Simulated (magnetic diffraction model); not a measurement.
# PrNiS3 below its ordering temperature

Space group Pm-3m (no. 221), a = 4.7240 Å.

| site | atom | x | y | z |
| --- | --- | --- | --- | --- |
| 1b | Pr | 1/2 | 1/2 | 1/2 |
| 1a | Ni | 0 | 0 | 0 |
| 3d | S | 0 | 0 | 1/2 |

This is a made-up structure (elements placed in a structure type, unrelaxed), so the numbers test the method and describe no known phase.

Only Pr and Ni are taken to order (form factors of Pr3+ and Ni3+); orders and moment sizes are assumed, and not adapted to the symmetry. Radiation: neutrons of λ = 4.2 Å, 3° to 90°; isotropic B of 0.14 Å² (Pr), 0.14 Å² (Ni) and 0.22 Å² (S). The intensities are simulated: I ∝ L Σ (|F_N|² + |F_M⊥|²) for unpolarised neutrons, with F_M = 2.695 fm/μB × Σ f(s) S exp(2πi Q·r) exp(−B s²) at Q = H ± k (one set where k and −k are equivalent), only the part normal to Q counting and L = 1/(sin²θ cos θ). For collinear order S is the moment m, which repeats by lattice and centring translations R with the sign exp(−2πi k·R). Form factors are spin-only for 3d ions and dipole or tabulated for f ions, scattering lengths are Sears's of 1992, and absorption is left out. A label names one of the reflections at its angle. The strongest nuclear line in the range is 100, and lines under 0.2 are left out.

Above the ordering temperature:

| 2θ (°) | index | I |
| --- | --- | --- |
| 52.79 | (1 0 0) | 44.1 |
| 77.90 | (1 1 0) | 100.0 |

Below it (cell unchanged):

```tsv
2θ (°)	I
52.79	61.9
77.90	103.3
```

**Question.** Find the propagation vector, then choose among these models:
A. collinear moments along [101], 1.8 μB on Pr and 0.79 μB on Ni; signs + at (1/2, 1/2, 1/2), + at (0, 0, 0)
B. collinear moments along [001], 1.8 μB on Pr and 0.79 μB on Ni; signs + at (1/2, 1/2, 1/2), − at (0, 0, 0)
C. collinear moments along [001], 1.8 μB on Pr and 0.79 μB on Ni; signs + at (1/2, 1/2, 1/2), + at (0, 0, 0)
D. collinear moments along [101], 1.8 μB on Pr and 0.79 μB on Ni; signs + at (1/2, 1/2, 1/2), − at (0, 0, 0)

No line moves, and magnetic intensity falls on nuclear lines such as the one at 52.79°, so the magnetic cell equals the chemical primitive cell: k = 0.

Magnetic intensity, observed (below minus above) and for each model:

| 2θ (°) | index | observed | A | B | C | D |
| --- | --- | --- | --- | --- | --- | --- |
| 52.79 | (1 0 0) | 17.8 | 2.9 | 17.8 | 2.9 | 17.8 |
| 77.90 | (1 1 0) | 3.3 | 18.7 | 3.3 | 18.7 | 3.3 |

Models B and D match alike on every line, so these data can't choose among them (such ties are often domains of one structure).

The structure used: k = (0 0 0), collinear moments along [001], 1.8 μB on Pr and 0.79 μB on Ni; signs + at (1/2, 1/2, 1/2), − at (0, 0, 0).

[Logs are printed without paths, hosts, clocks, repeated set-up lines and the standing remarks that a program may print on its own settings, such as how far it seeks lower states.]
